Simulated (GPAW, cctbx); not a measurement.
## Reading charge transfer from structure factors

(CdS)1(CdSe)1, P-4m2 (no. 115), a = 4.2793 Å, b = 4.2793 Å, c = 6.0473 Å, α = 90.00°, β = 90.00°, γ = 90.00°.

```
atom  mult.    x    y       z
 Cd1      2  1/2    0  0.7618
 Se1      1  1/2  1/2     1/2
  S1      1    0    0       0
```

The cell is a (CdS)1(CdSe)1 superlattice along [001] of the zinc-blende type, started at the mean lattice constant and relaxed freely, with no substrate.

Absolute values of the static structure factors of the conventional cell from DFT (PBE, GPAW) against free spherical atoms, in electrons:

| hkl | d (Å) | free atoms | crystal |
| --- | --- | --- | --- |
| 001 | 6.047 | 10.69 | 10.72 |
| 100 | 4.279 | 17.05 | 17.01 |
| 101 | 3.493 | 94.46 | 94.49 |
| 110 | 3.026 | 41.38 | 41.01 |
| 002 | 3.024 | 40.48 | 40.10 |
| 111 | 2.706 | 21.98 | 21.93 |
| 102 | 2.469 | 19.53 | 19.47 |
| 200 | 2.140 | 109.69 | 109.63 |
| 112 | 2.139 | 108.86 | 108.80 |
| 201 | 2.017 | 9.73 | 9.72 |

**Question.** Which way does charge move, and which reflections show it best?

Project each element's phase sum on the total phase. |F| rises if density moves to atoms that scatter in phase and falls if it moves to atoms that scatter against it; the rule is for low angles, since changes of shape take over beyond. Where all elements are in phase the terms compete, and the compactness of the donor's and the acceptor's density matters too.

| hkl | Cd in phase | Se in phase | S in phase | change (e) | (%) |
| --- | --- | --- | --- | --- | --- |
| 001 | -0.1 | +1.0 | -1.0 | +0.03 | +0.3 |
| 100 | 0.0 | +1.0 | -1.0 | -0.04 | -0.3 |
| 101 | +1.8 | +0.4 | +0.4 | +0.03 | 0.0 |
| 110 | +2.0 | -1.0 | -1.0 | -0.38 | -0.9 |
| 002 | +2.0 | -1.0 | -1.0 | -0.37 | -0.9 |
| 111 | +0.1 | +1.0 | -1.0 | -0.06 | -0.3 |
| 102 | +0.2 | +0.8 | -0.8 | -0.05 | -0.3 |
| 200 | +2.0 | +1.0 | +1.0 | -0.06 | -0.1 |

Low-angle reflections that set elements apart and change by more than 0.05 e: 110, 002, 111 and 102 (001 and 100 hardly move and tell little). The signs fit a gain of density on Se and S and a loss on Cd. The best witness is 002, -0.9 %, where S enters with -1.0. The real-space density agrees: Voronoi charges Cd +0.34, Se -0.32, S -0.36 e. The shortest bond, Cd–S, has Δρ = +0.06 e/Å³ at its midpoint.

What the underlying runs cost (Cd2SeS), on shared hosts:

| program | run | level | atoms | k-mesh | cutoff | hardware | wall time |
| --- | --- | --- | --- | --- | --- | --- | --- |
| GPAW | relaxation | PBE | 4 | 5×5×4 | 570 eV | 4 MPI ranks of Arm Neoverse N1 | 61 s |
| GPAW | SCF and density | PBE | 4 | 6×6×4 | 450 eV | 4 MPI ranks of Arm Neoverse N1 | 18 s |
| cctbx | structure factors | – | – | – | – | 1 thread of Arm Neoverse N1 | 0.35 s |

Each time is that of one step. Some steps read the files of earlier runs, which need not all be listed here.

[Outputs are excerpts: Python notices, other lines and further rows are left out; steps that failed or that the build refused (PBEsol, TPSS) are not shown.]

[Logs are printed without paths, hosts, clocks, repeated set-up lines and the standing remarks that a program may print on its own settings, such as how far it seeks lower states.]
